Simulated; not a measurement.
## InS monolayer: modes against biaxial strain in the plane of the sheet

Wanted: the shifts of the zone-centre modes of InS monolayer with strain.

Method: DFT PBEsol, scalar-relativistic, plane waves, PAW; PAW set soft_1.

### Step 1. Set-up

The cell holds 4 atoms: 2 In and 2 S. Its edges and angles: a = 3.950 Å, b = 3.950 Å, c = 33.700 Å, α = 90.0°, β = 90.0°, γ = 120.0°. Vacuum lies along c. The height across the vacuum is the one that the program set for its solve, not the one typed.

### Step 2. Bringing the structure to rest

Harmonic phonons are second derivatives at a point where the forces vanish, and they are wanted at zero stress, so atoms and cell are relaxed first. The program lengthens the typed cell of 22.0 Å along the normal to 33.7 Å, as its cut-off of the electrostatics needs, and moves no atom.

Contents of input.yaml:

```yaml
crystal:
  lattice:
    - [3.95, 0.0, 0.0]
    - [-1.975, 3.4208, 0.0]
    - [0.0, 0.0, 22.0]
  atoms:
    - { symbol: In, position: [0.333333, 0.666667, 0.563636] }
    - { symbol: In, position: [0.333333, 0.666667, 0.436364] }
    - { symbol: S, position: [0.666667, 0.333333, 0.6125] }
    - { symbol: S, position: [0.666667, 0.333333, 0.3875] }
  periodic: [true, true, false]
kpoints:
  mp_grid: { grid: [9, 9, 1] }
hamiltonian:
  xc: pbesol
  pseudopotentials: { kind: paw, paw: { folder: soft_1 }, xc_functional: pbe }
scf:
  occupations: { method: gaussian, width: 0.02 }
output:
  forces: true
  stress: true
  eigenvalues: true
relax:
  adjacent_minimum: "off"
  f_tol: 0.005
  max_steps: 80
  cell: { stress_2d_tol: 0.02 }
```

The run is started by

```
> dft run input.yaml --threads 4 --pin off --max-ram 16384MiB --backend cpu --events-out ev --progress --plain --runs-dir out
```

Numbers of over 12 decimals in the logs are rounded to 6 here.

Log:

```text
Warning: crystal.periodic: the lattice vector that does not repeat stood 0.000° off the slab's normal, 22.000 Å along it as the deck builds it. The run solves the slab on a vector along the normal, 33.700 Å long, with every atom where it was (on the deck's vector they left 17.05 Å outside them, and the widest stretch free of ions among them is 2.80 Å). A fractional position that the run reports is one of the run's ce [...]
Warning: the atoms were moved onto the symmetric positions of the space group found under crystal.symmetry.tolerance 1.0e-5 (fractional; no operation is sought that the atoms, as they stand in a round, miss by more than twice it, and no atom is moved by as much as it), and the run uses the moved positions. Before a round's move an operation carried an atom to 3.95e-6 Å from where it should land, the largest such dist [...]
crystal.periodic: the lattice vector that does not repeat stood 0.000° off the slab's normal, 22.000 Å along it as the deck builds it. The run solves the slab on a vector along the normal, 33.700 Å long, with every atom where it was (on the deck's vector they left 17.05 Å outside them, and the widest stretch free of ions among them is 2.80 Å). A fractional position that the run reports is one of the run's cell, which [...]
Engine: dft, aarch64-unknown-linux-gnu
Pseudopotentials: kind: paw
Pseudopotential: In, paw, valence charge 13, recommended cutoff 420 eV (normal), soft_1/In.paw
Pseudopotential: S, paw, valence charge 6, recommended cutoff 420 eV (normal), soft_1/S.paw
Functional definition: PBEsol
  exchange = pbesol_x
  correlation = pbesol_c
Crystal: 4 atoms, lattice volume = 455.360 Å³
Basis set: ecut = 420 eV, 8981 PW (Γ), exchange–correlation on 54×54×480 points (8 copies of the dense FFT grid, shifted against one another)
Bands: 23, of which v1, the nominal top of the filled ones, is band 19 counted from 1 (18 counted from 0)
Symmetry: 12 space group operations
Space group: P-6m2 (ITA 187), of the structure as read, at distance tolerance 7.7e-5 Å
k-points: 12 of 81 (time reversal used)
Non-local potential: In, projectors of the file, l = 0: 2, l = 1: 2, l = 2: 2, l = 3: 1
Non-local potential: S, projectors of the file, l = 0: 2, l = 1: 2, l = 2: 1
PAW form: soft (Blöchl's): semilocal exchange-correlation on the pseudo side does not see the compensation charge
PAW frozen core: In, regenerated for the run's functional, and the local potential with it (the file was generated under x = pbe(κ = 0.804, μ = 0.219515), c = pbe(β = 0.066725))
PAW frozen core: S, regenerated for the run's functional, and the local potential with it (the file was generated under x = pbe(κ = 0.804, μ = 0.219515), c = pbe(β = 0.066725))
PAW one-centre angular grid: In, 590 points (default); XC on 64 Gauss nodes
PAW one-centre angular grid: S, 110 points (default); XC on 64 Gauss nodes
Initial density: superposition of atomic densities (neutral atoms: chi_scale 0, normalization atom)
Initial wavefunctions: pseudopotential atomic-orbital guess
Functional: x = pbesol(κ = 0.804, μ = 0.123457), c = pbesol(β = 0.046)
SCF iter   1: F=—  HF=-12823.504762 eV  |F-HF|=—  |Δ(HF+E_count)|=         —  Δρ=1.77e-2  dr2=2.72e0  ethr=3.10e-3  ⟨swp⟩=15.4  Hψ=2428  notcnv=0
preconditioner: auto → Resta (q_TF=auto, 1.804 Å⁻¹)  ε∞=1.7  [insulator: Δε(μ)=1.566 eV  Ē_g=13.025 eV  σ=0.020 eV  W_gap=1.00  n_scr=18 (ndim 8)  ℏωp=10.7 eV  f_vac=0.735  D(μ)=0.00/eV (n_scr^D=0)  ε∞_Penn≈1.7  vacuum switching on, ρ_ref=1.2e-2 e/Å³]
SCF iter   2: F=—  HF=-12822.829878 eV  |F-HF|=—  |Δ(HF+E_count)|=   6.75e-1  Δρ=8.69e-3  dr2=5.47e-1  ethr=3.10e-3  ⟨swp⟩=5.0  Hψ=848  notcnv=0
SCF iter   3: F=—  HF=-12822.752998 eV  |F-HF|=—  |Δ(HF+E_count)|=   7.69e-2  Δρ=4.31e-3  dr2=9.98e-2  ethr=1.44e-3  ⟨swp⟩=5.2  Hψ=729  notcnv=0
SCF iter   4: F=—  HF=-12822.742798 eV  |F-HF|=—  |Δ(HF+E_count)|=   1.02e-2  Δρ=1.92e-3  dr2=1.77e-2  ethr=2.63e-4  ⟨swp⟩=3.8  Hψ=649  notcnv=0
SCF iter   5: F=—  HF=-12822.740692 eV  |F-HF|=—  |Δ(HF+E_count)|=   2.11e-3  Δρ=4.25e-4  dr2=1.07e-3  ethr=4.66e-5  ⟨swp⟩=2.9  Hψ=534  notcnv=0
SCF iter   6: F=—  HF=-12822.740728 eV  |F-HF|=—  |Δ(HF+E_count)|=   3.62e-5  Δρ=9.80e-5  dr2=5.32e-5  ethr=2.81e-6  ⟨swp⟩=3.1  Hψ=659  notcnv=0
SCF iter   7: F=—  HF=-12822.740743 eV  |F-HF|=—  |Δ(HF+E_count)|=   1.50e-5  Δρ=3.31e-5  dr2=9.05e-6  ethr=1.40e-7  ⟨swp⟩=2.8  Hψ=562  notcnv=0
SCF iter   8: F=—  HF=-12822.740741 eV  |F-HF|=—  |Δ(HF+E_count)|=   1.48e-6  Δρ=5.72e-6  dr2=1.69e-7  ethr=2.38e-8  ⟨swp⟩=3.2  Hψ=680  notcnv=0
SCF iter   9: F=-12822.740741 eV  HF=-12822.740741 eV  |F-HF|=8.19e-9  |Δ(HF+E_count)|=   6.61e-8  Δρ=1.38e-6  dr2=1.03e-8  ethr=2.63e-10  ⟨swp⟩=10.8  Hψ=1808  notcnv=0
SCF 1 converged in 9 iterations: F = -12822.740741 eV  dr2 = 1.03e-8
  greatest PAW one-centre occupation: 0.982 electrons in one spin orbital (limit 2), on the In atom at site 1 (counted from 0), in its partial waves of l = 2
relax step   1: F+E_penalty+E_count = -12822.74074120 eV  Δ(F+E_penalty+E_count) = +0.000e0 eV  max|allowed force component| = 3.777e-1 eV/Å  Δτ_max = 0.0000 Å  P = -1.036 N/m  Ω = 455.360 Å³  fix = [c, alpha, beta]  reactions: c -0.000 N/m  (9 SCF iters, dr2 threshold 1.00e-7 eV, accepted)
Crystal: 4 atoms, lattice volume = 437.330 Å³
Basis set: ecut = 420 eV, 8657 PW (Γ), exchange–correlation on 54×54×480 points (8 copies of the dense FFT grid, shifted against one another)
Initial density: handed on by an earlier stage of this run
Initial wavefunctions: those handed on with the density
iter 1 solved again at ethr=1.21e-4 eV; its pass at ethr=3.10e-3 eV (dr2=4.58e-2 eV) is discarded
SCF iter   1: F=—  HF=-12822.800167 eV  |F-HF|=—  |Δ(HF+E_count)|=         —  Δρ=2.20e-3  dr2=4.68e-2  ethr=1.21e-4  ⟨swp⟩=2.6  Hψ=2544  notcnv=0
preconditioner: auto → Resta (q_TF=auto, 1.816 Å⁻¹)  ε∞=1.7  [insulator: Δε(μ)=1.828 eV  Ē_g=13.273 eV  σ=0.020 eV  W_gap=1.00  n_scr=18 (ndim 8)  ℏωp=10.9 eV  f_vac=0.737  D(μ)=0.00/eV (n_scr^D=0)  ε∞_Penn≈1.7  vacuum switching on, ρ_ref=1.3e-2 e/Å³]
SCF iter   2: F=—  HF=-12822.791800 eV  |F-HF|=—  |Δ(HF+E_count)|=   8.37e-3  Δρ=1.36e-3  dr2=1.62e-2  ethr=1.21e-4  ⟨swp⟩=4.5  Hψ=646  notcnv=0
SCF iter   3: F=—  HF=-12822.788745 eV  |F-HF|=—  |Δ(HF+E_count)|=   3.05e-3  Δρ=6.64e-4  dr2=2.76e-3  ethr=4.25e-5  ⟨swp⟩=4.6  Hψ=668  notcnv=0
SCF iter   4: F=—  HF=-12822.788131 eV  |F-HF|=—  |Δ(HF+E_count)|=   6.14e-4  Δρ=2.38e-4  dr2=3.27e-4  ethr=7.25e-6  ⟨swp⟩=2.5  Hψ=477  notcnv=0
SCF iter   5: F=—  HF=-12822.788102 eV  |F-HF|=—  |Δ(HF+E_count)|=   2.94e-5  Δρ=5.64e-5  dr2=1.20e-5  ethr=8.62e-7  ⟨swp⟩=3.0  Hψ=599  notcnv=0
[...]
relax step   2: F+E_penalty+E_count = -12822.78810288 eV  Δ(F+E_penalty+E_count) = -4.736e-2 eV  max|allowed force component| = 4.321e-1 eV/Å  Δτ_max = 0.1054 Å  P = -1.248 N/m  Ω = 437.330 Å³  energy of the carried Pulay correction = +5.026e-4 eV  fix = [c, alpha, beta]  reactions: c -0.000 N/m  (7 SCF iters, dr2 threshold 4.00e-7 eV, accepted)
Crystal: 4 atoms, lattice volume = 435.156 Å³
Basis set: ecut = 420 eV, 8597 PW (Γ), exchange–correlation on 54×54×480 points (8 copies of the dense FFT grid, shifted against one another)
iter 1 solved again at ethr=4.79e-6 eV; its pass at ethr=3.10e-3 eV (dr2=1.82e-3 eV) is discarded
SCF iter   1: F=—  HF=-12822.801479 eV  |F-HF|=—  |Δ(HF+E_count)|=         —  Δρ=6.87e-4  dr2=1.52e-3  ethr=4.79e-6  ⟨swp⟩=3.2  Hψ=2507  notcnv=0
preconditioner: auto → Resta (q_TF=auto, 1.817 Å⁻¹)  ε∞=1.7  [insulator: Δε(μ)=1.825 eV  Ē_g=13.317 eV  σ=0.020 eV  W_gap=1.00  n_scr=18 (ndim 8)  ℏωp=11.0 eV  f_vac=0.738  D(μ)=0.00/eV (n_scr^D=0)  ε∞_Penn≈1.7  vacuum switching on, ρ_ref=1.3e-2 e/Å³]
SCF iter   2: F=—  HF=-12822.801090 eV  |F-HF|=—  |Δ(HF+E_count)|=   3.89e-4  Δρ=3.34e-4  dr2=3.09e-4  ethr=4.00e-6  ⟨swp⟩=2.4  Hψ=417  notcnv=0
SCF iter   3: F=—  HF=-12822.801131 eV  |F-HF|=—  |Δ(HF+E_count)|=   4.08e-5  Δρ=1.09e-4  dr2=2.66e-4  ethr=8.12e-7  ⟨swp⟩=2.8  Hψ=543  notcnv=0
SCF iter   4: F=—  HF=-12822.801083 eV  |F-HF|=—  |Δ(HF+E_count)|=   4.71e-5  Δρ=3.59e-5  dr2=5.93e-6  ethr=7.01e-7  ⟨swp⟩=3.2  Hψ=475  notcnv=0
SCF iter   5: F=—  HF=-12822.801084 eV  |F-HF|=—  |Δ(HF+E_count)|=   8.80e-7  Δρ=9.87e-6  dr2=4.44e-7  ethr=1.56e-8  ⟨swp⟩=3.5  Hψ=721  notcnv=0
SCF iter   6: F=-12822.801084 eV  HF=-12822.801084 eV  |F-HF|=2.01e-8  |Δ(HF+E_count)|=   3.40e-8  Δρ=2.37e-6  dr2=2.62e-8  ethr=1.05e-9  ⟨swp⟩=10.4  Hψ=1700  notcnv=0
SCF 3 converged in 6 iterations: F = -12822.801084 eV  dr2 = 2.62e-8
relax step   3: F+E_penalty+E_count = -12822.80108434 eV  Δ(F+E_penalty+E_count) = -1.298e-2 eV  max|allowed force component| = 7.421e-2 eV/Å  Δτ_max = 0.0243 Å  P = -0.548 N/m  Ω = 435.156 Å³  energy of the carried Pulay correction = +5.646e-4 eV  fix = [c, alpha, beta]  reactions: c -0.000 N/m  (6 SCF iters, dr2 threshold 4.00e-7 eV, accepted)
[...]
relax step   4: F+E_penalty+E_count = -12822.80368811 eV  Δ(F+E_penalty+E_count) = -2.604e-3 eV  max|allowed force component| = 7.137e-3 eV/Å  Δτ_max = 0.0090 Å  P = +0.010 N/m  Ω = 431.329 Å³  energy of the carried Pulay correction = +6.744e-4 eV  fix = [c, alpha, beta]  reactions: c +0.000 N/m  (5 SCF iters, dr2 threshold 3.44e-7 eV, accepted)
[...]
relax step   5: F+E_penalty+E_count = -12822.80370321 eV  Δ(F+E_penalty+E_count) = -1.511e-5 eV  max|allowed force component| = 1.143e-4 eV/Å  Δτ_max = 0.0016 Å  P = -0.000 N/m  Ω = 431.324 Å³  energy of the carried Pulay correction = +6.745e-4 eV  fix = [c, alpha, beta]  reactions: c -0.000 N/m  (6 SCF iters, dr2 threshold 3.18e-9 eV, accepted)
Initial wavefunctions: pseudopotential atomic-orbital guess (no wavefunctions were taken with the density)
iter 1 solved again at ethr=1.28e-6 eV; its pass at ethr=3.10e-3 eV (dr2=4.88e-4 eV) is discarded
SCF iter   1: F=—  HF=-12822.803053 eV  |F-HF|=—  |Δ(HF+E_count)|=         —  Δρ=2.79e-5  dr2=7.40e-7  ethr=1.28e-6  ⟨swp⟩=4.6  Hψ=3511  notcnv=0
eigensolver tolerance schedule: the retry pair's looser diagonalisation over-reported the residual by 658.59 of it (diagonalisation noise at 0.38 of the residual, at the tolerance the schedule requests for it); recorded, not acted on — ethr = c·dr2/N_el stays at c = 1.0e-1
SCF iter   2: F=—  HF=-12822.803079 eV  |F-HF|=—  |Δ(HF+E_count)|=   2.62e-5  Δρ=1.36e-5  dr2=3.33e-7  ethr=1.95e-9  ⟨swp⟩=4.9  Hψ=919  notcnv=0
SCF iter   3: F=—  HF=-12822.803079 eV  |F-HF|=—  |Δ(HF+E_count)|=   1.23e-7  Δρ=5.97e-6  dr2=1.05e-7  ethr=8.76e-10  ⟨swp⟩=3.3  Hψ=527  notcnv=0
SCF iter   4: F=—  HF=-12822.803079 eV  |F-HF|=—  |Δ(HF+E_count)|=   3.76e-8  Δρ=2.35e-6  dr2=4.07e-8  ethr=2.76e-10  ⟨swp⟩=3.6  Hψ=574  notcnv=0
SCF iter   5: F=—  HF=-12822.803079 eV  |F-HF|=—  |Δ(HF+E_count)|=   5.61e-9  Δρ=6.50e-7  dr2=2.25e-9  ethr=1.07e-10  ⟨swp⟩=3.1  Hψ=577  notcnv=0
SCF iter   6: F=—  HF=-12822.803079 eV  |F-HF|=—  |Δ(HF+E_count)|=  2.78e-10  Δρ=7.41e-8  dr2=2.58e-11  ethr=5.92e-12  ⟨swp⟩=3.1  Hψ=564  notcnv=0
SCF iter   7: F=-12822.803079 eV  HF=-12822.803079 eV  |F-HF|=3.64e-11  |Δ(HF+E_count)|=  1.82e-11  Δρ=2.08e-8  dr2=8.79e-13  ethr=1.00e-12  ⟨swp⟩=10.2  Hψ=2375  notcnv=0
SCF 6 converged in 7 iterations: F = -12822.803079 eV  dr2 = 8.79e-13
relax step   6: F+E_penalty+E_count = -12822.80307939 eV  Δ(F+E_penalty+E_count) = +6.238e-4 eV  max|allowed force component| = 1.337e-4 eV/Å  Δτ_max = 0.0000 Å  P = -0.003 N/m  Ω = 431.324 Å³  fix = [c, alpha, beta]  reactions: c -0.000 N/m  stress off target by 3.36e-3 N/m on what of the cell is left free  SCF on the basis re-selected at this cell (its energy is not comparable with the rows above)  (7 SCF iters)
basis re-selected at this cell: Δ(F+E_penalty+E_count) = +6.238e-4 eV, ΔP = -0.003 N/m vs the last step (what re-selecting the basis moved, of the pressure what is left beyond the Pulay correction that the steps carried, after the strain that the cell walked since its last selection, with what the two solves' SCF thresholds leave and, on support functions, any second-order correction that the steps lacked; it is no m [...]
SCF converged after 7 iterations
Free energy (F): -12822.803079 eV
Harris-Foulkes:  -12822.803079 eV  (|F-HF|=3.64e-11)
Internal energy: -12822.803079 eV  (E = F + TS)
E sigma→0 (E₀):  -12822.803079 eV
Fermi energy:    -5.463629 eV
--- Per-component energies (eV) ---
  E_band       = -596.375394
  E_kinetic    = 647.688626
  E_local      = -66135.352921  (includes V_loc(G=0)·N_el)
  E_nonlocal   = 726.830411
  E_hartree    = 32541.079088
  E_xc         = -458.020465
  E_vxc        = -342.618140  (∫ρ·V_xc dr)
  E_paw        = -9461.402480  (= ΣΔE_a)
  E_vpaw       = -575.081830  (= ΣTr[D̂ρ^β])
  E_aug_tail   = 0.000277  (compensation charges beyond the density's cutoff)
  E_ewald      = 29315.778679
  E_core_change = 0.595706  (= ΣΔE_core)
  E_smearing   = -0.000000  (= −TS)
  E_closure    = -0.000000  (closes the sum)
  Σ components = -12822.803079   (vs F -12822.803079, Δ=0.00e0)
--- Forces (eV/Å), atoms counted from 1 ---
  atom   1  In     0.00000000    -0.00000000     0.00005845
  atom   2  In     0.00000000    -0.00000000    -0.00005845
  atom   3  S      0.00000000     0.00000000     0.00013375
  atom   4  S      0.00000000     0.00000000    -0.00013375
  max |Σ_I F_I| component: 1.67e-16 eV/Å
--- 2D stress c σ (N/m, compression-positive) ---
       -0.003359       0.000000       0.000000
        0.000000      -0.003359      -0.000000
        0.000000      -0.000000      -0.000000
  P = ½ c Tr σ = -0.0034 N/m
--- Band table (eV; the first three rows and the last of 12) ---
  k-point 0: bands = [... 15 lower, -7.1122, -7.0471, -7.0471, -6.5023, -4.5213, -3.1513, -0.7777, -0.7777]
  k-point 1: bands = [... 15 lower, -7.6287, -7.2578, -7.1766, -6.4352, -3.9981, -2.5920, -1.4607, -0.6615]
  k-point 2: bands = [... 15 lower, -8.2563, -7.5942, -7.4780, -6.4234, -3.3882, -2.9188, -1.3081, -1.1093]
  k-point 11: bands = [... 15 lower, -9.4649, -8.2480, -7.8164, -7.3219, -3.7404, -2.7766, -2.1574, -1.1434]
--- Relaxed structure (5 steps of the walk, 5 accepted, 1 SCFs on fresh bases) ---
  F+E_penalty+E_count = -12822.80307939 eV   max|allowed force component| = 1.337e-4 eV/Å   (the final SCF, on the basis selected at the relaxed cell)
  cell:  # Å, volume = 431.3244 Å³
    - [3.844340, 0.0, 0]
    - [-1.922170, 3.329296, 0]
    - [0, 0, 33.7]
  atoms:
    - { symbol: In, position: [0.333333, 0.666667, 0.367617] }
    - { symbol: In, position: [0.333333, 0.666667, 0.285202] }
    - { symbol: S, position: [0.666667, 0.333333, 0.402858] }
    - { symbol: S, position: [0.666667, 0.333333, 0.249961] }
```

Wall time 23 s (4 threads of Arm Neoverse V1, shared host); peak memory 0.72 GiB; 86 s of CPU time.

Step by step:

```tsv
step	energy less that of the first step (eV)	largest force component (eV/Å)	volume (Å³)
1	0.0000	0.3777	455.36
2	-0.0474	0.4321	437.33
3	-0.0603	0.0742	435.16
4	-0.0629	0.0071	431.33
5	-0.0630	0.0001	431.32
6*	-0.0623	0.0001	431.32
```

Relaxation steps marked * repeat the geometry before them on a plane-wave basis chosen anew for their cell, so energy and pressure can jump there.

Forces are held to the 12 operations that the run works with; a distortion that breaks them can't arise in this run.

```tsv
cell as run	before	after	change
a (Å)	3.950	3.844	-2.7 %
b (Å)	3.950	3.844	-2.7 %
```

The atoms that moved most (Å, along periodic axes as changes of fractional coordinates times the final cell, across vacuum about the mean position):

```tsv
atom	dx	dy	dz	length
S4	0.000	0.000	-0.101	0.101
S3	0.000	0.000	0.101	0.101
In2	0.000	0.000	0.011	0.011
In1	0.000	0.000	-0.011	0.011
```

The relaxed structure:

```cif
data_structure
_symmetry_space_group_name_H-M 'P 1'
_symmetry_Int_Tables_number 1
_cell_length_a 3.8443
_cell_length_b 3.8443
_cell_length_c 33.7000
_cell_angle_alpha 90.000
_cell_angle_beta 90.000
_cell_angle_gamma 120.000
_cell_volume 431.32
loop_
_atom_site_label
_atom_site_type_symbol
_atom_site_fract_x
_atom_site_fract_y
_atom_site_fract_z
_atom_site_occupancy
In1 In 0.33333 0.66667 0.36762 1
In2 In 0.33333 0.66667 0.28520 1
S3 S 0.66667 0.33333 0.40286 1
S4 S 0.66667 0.33333 0.24996 1
```

Numbers from this step:

```yaml
gap_on_the_k_mesh: 1.885 eV
area_per_atom: 3.2 Å²
```

The relaxation ends with a largest force component of 1.3e-4 eV/Å.

[end of part 1 of 3]

[Logs are printed without paths, hosts, clocks, repeated set-up lines and the standing remarks that a program may print on its own settings, such as how far it seeks lower states.]

[Hosts, paths, dates, database ids (printed as entryN), source tags and the programs' standing remarks are cut or masked in the printed files.]
